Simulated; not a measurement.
# OH on Ti(0001), hcp start, 2x2 cell: photoemission fingerprints, part 2 of 3

Aim: how the adsorbate changes the work function, the valence spectrum and the core levels in OH on Ti(0001), hcp start, 2x2 cell.

DFT, PBE, plane-wave PAW, default files, scalar-relativistic.

So far, work function, upper face (eV): step 2 (the clean face) 4.41; step 3 (relaxing the atoms) 3.04.

## (4) Bands by layer

This is the main run. States are solved along the surface zone's path and weighed by where they lie along the normal, since photoemission sees the top layers. The cell holds 4 small cells, so the bands are unfolded.

File input.yaml:

```yaml
crystal:
  lattice:
    - [5.88, 0.0, 0.0]
    - [2.94, 5.0922293743, 0.0]
    - [0.0, 0.0, 23.925]
  atoms:
    - { symbol: H, position: [0.335533392, 0.3332912769, 0.6998518097] }
    - { symbol: O, position: [0.3341417968, 0.3338483592, 0.6591868024] }
    - { symbol: Ti, position: [0.0006321065, 0.0011191643, 0.5946555557] }
    - { symbol: Ti, position: [0.5012306594, -0.0021470129, 0.6070207535] }
    - { symbol: Ti, position: [-0.0008507737, 0.4993848777, 0.6070218181] }
    - { symbol: Ti, position: [0.5019938342, 0.4997431661, 0.6067285036] }
    - { symbol: Ti, position: [0.8292551004, 0.3438674834, 0.5102771146] }
    - { symbol: Ti, position: [0.3341864279, 0.3332486348, 0.514512257] }
    - { symbol: Ti, position: [0.8293436284, 0.8280266238, 0.5106445839] }
    - { symbol: Ti, position: [0.3439093147, 0.8286375112, 0.5104488926] }
    - { symbol: Ti, position: [0.0, 0.0, 0.410658307] }
    - { symbol: Ti, position: [0.5, 0.0, 0.410658307] }
    - { symbol: Ti, position: [0.0, 0.5, 0.410658307] }
    - { symbol: Ti, position: [0.5, 0.5, 0.410658307] }
    - { symbol: Ti, position: [0.833333333, 0.333333333, 0.313479624] }
    - { symbol: Ti, position: [0.333333333, 0.333333333, 0.313479624] }
    - { symbol: Ti, position: [0.833333333, 0.833333333, 0.313479624] }
    - { symbol: Ti, position: [0.333333333, 0.833333333, 0.313479624] }
kpoints:
  mp_grid: { grid: [6, 6, 1] }
scf:
  occupations: { method: fermi_dirac, width: 0.05 }
  n_extra_bands: 20
hamiltonian:
  xc: pbe
  pseudopotentials: { kind: paw }
output:
  forces: true
  write_potential: true
  volumetric_format: []
  dos:
    projected:
      site_lists:
        adsorbate: [0, 1]
        layer_1: [2, 3, 4, 5]
        layer_2: [6, 7, 8, 9]
        layer_3: [10, 11, 12, 13]
        other_layers: [14, 15, 16, 17]
    de: 0.05
    e_range: [-30, 12]
    method: { smearing: { sigma: 0.15, scheme: gaussian } }
  eigenstates:
    kpoints:
      - [0.33333333, -0.33333333, 0.0]
      - [0.25, -0.375, 0.0]
      - [0.16666667, -0.41666667, 0.0]
      - [0.08333333, -0.45833333, 0.0]
      - [0.0, 0.5, 0.0]
      - [-0.08333333, 0.45833333, 0.0]
      # [... 29 more points ...]
      - [0.25, 0.5, 0.0]
      - [0.29166667, -0.41666667, 0.0]
    e_range: [-8.0, 4.0]
    unfold:
      supercell_matrix: [[2, 0, 0], [0, 2, 0], [0, 0, 1]]
      layers:
        axis: 3
        edges: [0.14629, 0.435605, 0.435705, 0.5687, 0.5688, 0.86704]
efield:
  axis: 3
  dipole_correction: true
```

On the command line:

```console
dft run input.yaml --threads 8 --pin off --max-ram 20480MiB --backend cpu --events-out ev --progress --plain --runs-dir out
```

Wall time 1.8 min (8 threads of Arm Neoverse V2, shared host); peak memory 5.3 GiB.

This step gave:

```yaml
fermi_energy: 3.201 eV
share_of_occupied_states_in_no_projected_shell: 0.0306 of the occupied states in the window
dos_at_the_fermi_level: 31.40 states/eV/cell
```

A(k,E), total over k along the path and E. Zero: Fermi level.

Ten even steps from '_' (0.0 eV⁻¹) to '@' (9.3 eV⁻¹), each cell a mean:
```
....::::----::----++##@@@@@@%%**==----======----------::....
======----------==++**********++==--------::::::::--========
++++====--::::--======------========----::........::--====++
------==========----::......::::------::............::------
========++++==--....____________..::------::::::::::----====
**++==----::::..__________________....::::::::::::::--==++**
--====--::::......________________....::::::::::::--======--
__....::::..........____________........::::----------::..__
______......__........______............::::----::::..______
________......__..................____........______________
__________......____............____......__________________
____________..__..____......______......____________________
______________......____________..__..______________________
____________________....____....__..________________________
________________..____......____..__________________________
__________________..__________..____________________________
____________________..........______________________________
________________________....________________________________
____________________________________________________________
____________________________________________________________
____________________________________________________________
____________________________________________________________
```
Columns: k along the path (Å⁻¹) from 0 to 3.37; rows upwards: E (eV) from -7.7 to 0.876.

A(k,E), top over k along the path and E. Zero: Fermi level.

Ten even steps from '0' (0.02 eV⁻¹) to '9' (2.00 eV⁻¹), each cell a mean:
```
233333334689999754444444433432
544433345677777654344332344445
444443455555555555442111123444
444556544322222334321111112344
333445432111001123333222223333
433222211000000011223333333444
333221111000000001222233333333
111211111100000011122223322111
000011011111001111111111110000
000000101111111110011000000000
000000010111111100100000000000
000000000001110001000000000000
000000000100000010000000000000
000000000010001100000000000000
000000000000110000000000000000
000000000000000000000000000000
000000000000000000000000000000
222222222222222222222222222222
222111111111111111121111111222
000000000000000000000000000000
000000000000000000000000000000
000000000000000000000000000000
```
Columns: k along the path (Å⁻¹) from 0 to 3.37; rows upwards: E (eV) from -7.7 to 0.876.

A(k,E), middle over k along the path and E. Zero: Fermi level.

Values in eV⁻¹, 12 rows by 16 columns, each cell a mean:
```
0.42 0.59 0.89 0.93 1.02 1.60 2.13 1.96 1.33 1.05 1.13 0.97 0.88 0.88 0.61 0.43
1.05 1.03 0.79 0.75 0.91 0.85 0.62 0.70 0.91 0.81 0.58 0.43 0.41 0.58 1.02 1.05
1.60 1.26 1.17 1.01 0.60 0.25 0.17 0.19 0.37 0.74 0.88 0.86 0.85 0.91 1.13 1.59
1.52 1.40 0.86 0.62 0.35 0.14 0.11 0.12 0.19 0.47 0.67 0.72 0.71 0.88 1.43 1.52
0.21 0.48 0.68 0.39 0.40 0.38 0.25 0.30 0.41 0.40 0.53 0.97 1.20 1.08 0.51 0.21
0.07 0.09 0.39 0.42 0.23 0.30 0.35 0.33 0.26 0.27 0.54 0.43 0.24 0.16 0.09 0.07
0.04 0.04 0.09 0.40 0.32 0.17 0.18 0.16 0.23 0.38 0.32 0.07 0.06 0.05 0.04 0.04
0.02 0.02 0.03 0.15 0.40 0.30 0.28 0.30 0.31 0.38 0.06 0.03 0.03 0.03 0.02 0.02
0.01 0.01 0.02 0.03 0.20 0.43 0.28 0.34 0.41 0.07 0.03 0.02 0.02 0.02 0.02 0.01
0.01 0.01 0.02 0.02 0.04 0.16 0.38 0.30 0.08 0.03 0.02 0.02 0.02 0.01 0.01 0.01
0.01 0.01 0.01 0.01 0.02 0.03 0.05 0.04 0.03 0.02 0.01 0.01 0.01 0.01 0.01 0.01
0.01 0.01 0.01 0.01 0.01 0.01 0.02 0.02 0.01 0.01 0.01 0.01 0.01 0.01 0.01 0.01
```
Columns: k along the path (Å⁻¹) from 0 to 3.37; rows upwards: E (eV) from -7.7 to 0.876.

A(k,E), bottom over k along the path and E. Zero: Fermi level.

Ten even steps from '0' (0.01 eV⁻¹) to '9' (4.77 eV⁻¹), each cell a mean:
```
112332223479997543334332333211
444333334555555543333222234554
554322234443333443332111123455
333444443211111233321111112233
444455421000000012232222222334
543222210000000000122222223445
233211110000000001112222233332
001211111000000011111233332100
000011011110000111111222210000
000001100101110110011100000000
000000110011111100111000000000
000000101000110001000000000000
000000000100000010000000000000
000000000011001100000000000000
000000000001110010000000000000
000000000100000100000000000000
000000000001111000000000000000
000000000000000000000000000000
000000000000000000000000000000
000000000000000000000000000000
000000000000000000000000000000
000000000000000000000000000000
```
Columns: k along the path (Å⁻¹) from 0 to 3.37; rows upwards: E (eV) from -7.7 to 0.876.

Peaks of A(k,E) at the labelled points: for each region the eleven nearest the zero at most, each over 6 % of that point's highest, less those above the energy where the solved bands run out; weight and spread sum the levels within three half widths or 0.3 eV, so near peaks share levels. Peaks of the spectral function, the first 40 of 57 rows:

```csv
point,weight on,E (eV),A (1/eV),weight near the peak,rms spread of levels (eV)
K,total,-6.16,0.835,0.517,0.027
K,total,-1.26,6.806,6.827,0.276
K,total,-0.76,4.623,5.856,0.286
K,total,0.06,5.911,4.984,0.18
K,top,-6.16,0.81,0.515,0.027
K,top,-2.9,0.097,0.033,0.03
K,top,-1.3,1.062,1.06,0.288
K,top,-0.6,0.848,0.727,0.252
K,top,0.18,1.32,1.089,0.209
K,top,0.86,0.61,0.502,0.246
K,middle,-1.24,2.718,2.726,0.265
K,middle,-0.06,1.368,1.017,0.212
K,bottom,-1.26,3.055,3.028,0.271
K,bottom,-0.74,2.278,2.646,0.268
K,bottom,0.08,3.577,2.832,0.136
Γ,total,-5.72,1.79,1.387,0.185
Γ,total,-4.7,1.69,0.964,0
Γ,total,-3.48,1.704,0.935,0
Γ,total,-2.76,1.693,0.976,0.088
Γ,total,0.76,10.01,10.78,0.238
Γ,top,-6.12,0.673,0.468,0.143
Γ,top,-4.7,0.351,0.196,0
Γ,top,-3.48,0.499,0.282,0
Γ,top,-2.76,0.373,0.218,0.128
Γ,top,0.02,1.145,1.643,0.293
Γ,top,0.52,2.077,2.767,0.345
Γ,top,0.82,2.023,2.483,0.257
Γ,middle,-5.72,0.796,0.485,0.011
Γ,middle,-4.7,0.474,0.266,0
Γ,middle,-3.48,0.356,0.178,0
Γ,middle,-2.76,0.628,0.384,0.091
Γ,middle,-0.18,0.634,0.287,0.181
Γ,middle,0.76,2.621,3.102,0.253
Γ,bottom,-5.72,0.737,0.434,0.001
Γ,bottom,-4.7,0.864,0.502,0
Γ,bottom,-3.48,0.848,0.474,0
Γ,bottom,-2.76,0.691,0.374,0.038
Γ,bottom,0,1.838,2.174,0.284
Γ,bottom,0.76,5.385,5.186,0.218
M,total,-6.12,0.881,0.538,0.038
```

The DOS has structure finer than the step of the table below, so its rows give means over 1 eV, whole bins alone (the curve runs from -23.7 to 0.675 eV). Peaks (eV: height): total -9.7: 7.18, -6.1: 13.5, -0.7: 34.3, 0.4: 35.1; Ti 3d -0.7: 30.0, 0.4: 31.2; Ti 4s -4.5: 3.20, -3.6: 4.31, -2.8: 6.42, -2.3: 5.60; O 2p -9.7: 5.09, -6.1: 11.3; Ti 4p* -0.7: 1.95, 0.2: 2.46.

* holds the states left over by the projection beside any projected weight of its own. The DOS by E, zero at the Fermi level; means over each step; values in states/eV/cell:

```csv
E (eV),total,Ti 3d,Ti 4s,O 2p,Ti 4p*,H 1s,O 2s
-23,0,0,0,0,0,0,0
-22,1.98,0.0570,0.0626,0.0327,0.0225,0.280,1.51
-21,0.0212,6.1e-4,6.7e-4,3.5e-4,2.4e-4,0.00300,0.0161
-20,0,0,0,0,0,0,0
-19,0,0,0,0,0,0,0
-18,0,0,0,0,0,0,0
-17,0,0,0,0,0,0,0
-16,0,0,0,0,0,0,0
-15,0,0,0,0,0,0,0
-14,0,0,0,0,0,0,0
-13,0,0,0,0,0,0,0
-12,0,0,0,0,0,0,0
-11,0,0,0,0,0,0,0
-10,1.92,0.110,0.0776,1.36,0.0389,0.256,0.0767
-9,0.0827,0.00474,0.00332,0.0586,0.00168,0.0111,0.00332
-8,0,0,0,0,0,0,0
-7,0.0141,0.00129,0.00109,0.0116,1.2e-4,0,0
-6,4.22,0.373,0.474,3.34,0.0396,7.6e-5,7.4e-4
-5,1.33,0.0349,1.25,0.0160,0.0281,1.9e-4,0.00311
-4,2.95,0.278,2.55,0.0276,0.0861,4.7e-4,0.00675
-3,5.96,2.08,3.66,0.0359,0.173,0.00195,0.00978
-2,17.3,12.9,3.82,0.0700,0.512,0.00664,0.0162
-1,23.8,21.2,1.44,0.0340,1.11,0.0153,0.00865
0,28.3,24.6,1.73,0.0481,1.89,0.0153,0.00825
```

This run's widths, added to any smearing of the DOS itself: Gaussian 0.15 eV, Lorentzian 0.2 eV plus 0.08 an eV of depth. The intensity by binding energy, zero at the Fermi level; values in % of the maximum within 13 eV:

```csv
binding energy (eV),21.2 eV,60 eV,900 eV,1486.7 eV,5950 eV
0,50.4,50.2,51.7,53.2,31.4
2,54.1,53.6,68.2,86.0,90.9
4,4.48,4.55,15.2,29.2,50.8
6,28.6,32.3,12.7,14.9,13.7
8,2.35,2.53,1.49,1.93,1.89
10,9.36,9.45,4.88,5.91,3.98
12,-,0.799,0.675,0.908,0.768
14,-,0.352,0.546,0.782,0.655
16,-,0.268,0.740,1.09,0.867
18,-,0.337,1.48,2.21,1.69
20,-,0.917,5.24,7.88,5.91
22,-,3.45,21.0,31.7,23.7
```

Maxima picked by a test of local sharpness, so broad peaks and shoulders can be missing; peaks within 0.45 eV of a curve's cut are left out. Valence peaks, by row:

```csv
photon energy (eV),binding energy (eV),height (% of the maximum within 13 eV),main shell,its share (%)
21.2,9.7,11.89,O 2p,79.84
21.2,6.15,31.8,O 2p,92.13
21.2,0.8,100,Ti 3d,98.62
60,9.7,11.99,O 2p,88.76
60,6.15,36.01,O 2p,91.22
60,0.8,100,Ti 3d,98.81
900,21.8,22.05,O 2s,98.44
900,9.7,6.124,O 2p,44.95
900,6.1,13.45,O 2p,62.59
900,1.7,72.84,Ti 3d,76.12
900,0.75,100,Ti 3d,86.9
1487,21.8,33.21,O 2s,98.5
1487,9.7,7.381,O 2s,47.27
1487,6.1,15.29,O 2p,46.87
1487,1.95,86.4,Ti 4s,50.26
1487,0.75,100,Ti 3d,73.45
5950,21.8,24.82,O 2s,97.48
5950,9.7,4.93,O 2s,52.34
5950,2.8,94.12,Ti 4s,97.65
5950,2.3,100,Ti 4s,95.75
5950,0.75,53.34,Ti 4s,80.48
5950,0.25,48.8,Ti 4s,83.42
```

The planar mean, electrostatic potential oscillates, so the rows of the table below give means over windows of 2.39 Å about each position, cut where the curve ends. Its maxima inside the range that stand out by 2 % of the span (Å: eV): 1.6: 4.48, 8.7: -0.307, 11.1: -0.0712, 13.3: -1.28. Its minima: 7.5: -12.9, 9.9: -12.7, 12.3: -12.6, 14.5: -12.6.

From the Fermi level. Table of planar mean, electrostatic potential by z; means over each step:

z (Å), planar mean, electrostatic potential (eV) and a bar from the least value:
```
     1.20        4.3 #############################
     3.58        4.5 ##############################
     5.97        0.5 ####################
     8.36       -6.9 ##
    10.75       -6.5 ###
    13.14       -7.5 
    15.53       -3.8 #########
    17.92        2.9 ##########################
    20.31        3.0 ##########################
    22.70        3.1 ###########################
```

The intensity has structure finer than the step of the table below, so its rows give means over 1 eV, whole bins alone (the curve runs from -23.7 to 1.38 eV). Peaks (eV: height): O K -9.7: 32.6, -6.1: 99.6; O K, E along x -6.1: 148; O K, E along y -6.1: 149; O K, E along z -9.7: 94.9; Ti L-alpha -0.8: 99.6.

Shapes are the site's partial DOS without matrix elements, which overweights lines from ligand s bands. Table of intensity by emission energy less the core level's binding energy, zero at the Fermi level; means over each step; values in % of the unpolarised maximum:

```csv
emission energy less the core level's binding energy (eV),O K,"O K, E along x","O K, E along y","O K, E along z",Ti L-alpha
-23,0.251,0.0677,0.0676,0.617,0.0610
-22,0.452,0.0765,0.0764,1.20,0.104
-21,0.365,0.0871,0.0870,0.922,0.0846
-20,0.234,0.100,0.1000,0.501,0.0547
-19,0.210,0.116,0.116,0.397,0.0471
-18,0.227,0.137,0.136,0.409,0.0476
-17,0.269,0.163,0.163,0.481,0.0514
-16,0.337,0.198,0.197,0.616,0.0575
-15,0.446,0.245,0.244,0.850,0.0661
-14,0.633,0.311,0.311,1.28,0.0777
-13,0.995,0.408,0.408,2.17,0.0942
-12,1.88,0.560,0.560,4.51,0.120
-11,5.41,0.817,0.816,14.6,0.181
-10,24.0,1.30,1.30,69.3,0.396
-9,14.8,2.40,2.40,39.5,0.355
-8,6.64,5.93,5.91,8.08,0.350
-7,23.2,33.3,33.1,3.19,0.708
-6,71.9,107,107,1.78,1.57
-5,12.4,17.9,17.9,1.27,1.35
-4,4.00,5.48,5.49,1.04,3.28
-3,2.81,3.79,3.79,0.841,14.1
-2,3.02,3.98,3.99,1.08,52.7
-1,1.88,2.34,2.36,0.925,87.2
0,1.15,1.41,1.39,0.516,48.0
```

Shapes are the site's partial DOS without matrix elements, which overweights lines from ligand s bands. Emission peaks, by row:

```csv
line,energy (eV),height (%)
O K,-9.7,32.7
O K,-6.15,100
"O K, E along x",-6.15,149
"O K, E along y",-6.15,149.1
"O K, E along z",-9.7,95.08
Ti L-alpha,-0.8,100
```

The spectra weight each projected shell by its atomic cross section (Dirac–Hartree–Slater) and angular factor, for linear light with the analyser at 30° from the polarisation. Broadening, on top of any smearing of the DOS itself: a Gaussian of 0.15 eV and a Lorentzian of 0.2 eV plus 0.08 times the binding energy (full widths), Fermi edge at 300 K. Each atom is damped by exp[−depth/(λ cos θ)], θ = 0° from the normal, λ from the universal curve. Curves are cut 10 eV under the photon energy, above any shell that the free atom's threshold puts out of reach, or at the lower edge of the window: 11.2 eV at 21.2 eV, 23.8 eV at 60 eV, 23.8 eV at 900 eV, 23.8 eV at 1486.7 eV and 23.8 eV at 5950 eV. A star in tables and legends marks shells that hold the states left over by the projection (3.1 % of the filled ones), a stand-in for orbitals that the files don't project on. Dipole terms alone, which is rough above 3 keV; no background, satellites or final-state effects.

How the area divides among the shells (%):

```csv
shell,21.2 eV,60 eV,900 eV,1486.7 eV,5950 eV
O 2s,0.0,3.6,19.8,23.1,17.8
O 2p,19.6,20.9,4.3,2.8,0.5
Ti 4s,1.5,1.2,23.2,38.9,77.0
Ti 3d,77.6,74.0,51.4,33.6,4.0
```

Regions along c: top from 13.6 to 20.7 Å, middle from 10.4 to 13.6 Å, bottom from 3.5 to 10.4 Å.

States with weight above 0.08 nearest the zero at Γ of the zone, within the window kept, -6.2 to 1.0 eV (levels that the program groups as degenerate share a row):

```csv
E (eV),"weight, total","weight, top","weight, middle","weight, bottom"
-0.22,0.92,0.28,0.23,0.40
-0.01,0.89,0.32,0.02,0.54
0.43,0.96,0.15,0.31,0.50
0.46,0.94,0.12,0.23,0.59
0.48,0.38,0.26,0.10,0.02
0.49,0.40,0.26,0.11,0.03
0.58,0.30,0.07,0.19,0.03
0.58,0.32,0.08,0.20,0.03
0.72,0.92,0.07,0.15,0.69
0.73,0.92,0.06,0.14,0.71
```

The largest force component on a free atom is 0.011 eV/Å, so the atoms are at rest for these settings too. At the Fermi level the DOS is 31.40 states/eV a cell, and on the broadened curves Ti 3d holds 86 % of the total there.

[end of part 2 of 3]

[Logs are printed without paths, hosts, clocks, repeated set-up lines and the standing remarks that a program may print on its own settings, such as how far it seeks lower states.]

[Hosts, paths, dates, database ids (printed as entryN), source tags and the programs' standing remarks are cut or masked in the printed files.]

[Maps of the electrostatic potential energy from the program leave out the sawtooth potential of an applied field or a dipole correction, so their vacuum need not be flat; work functions include it.]
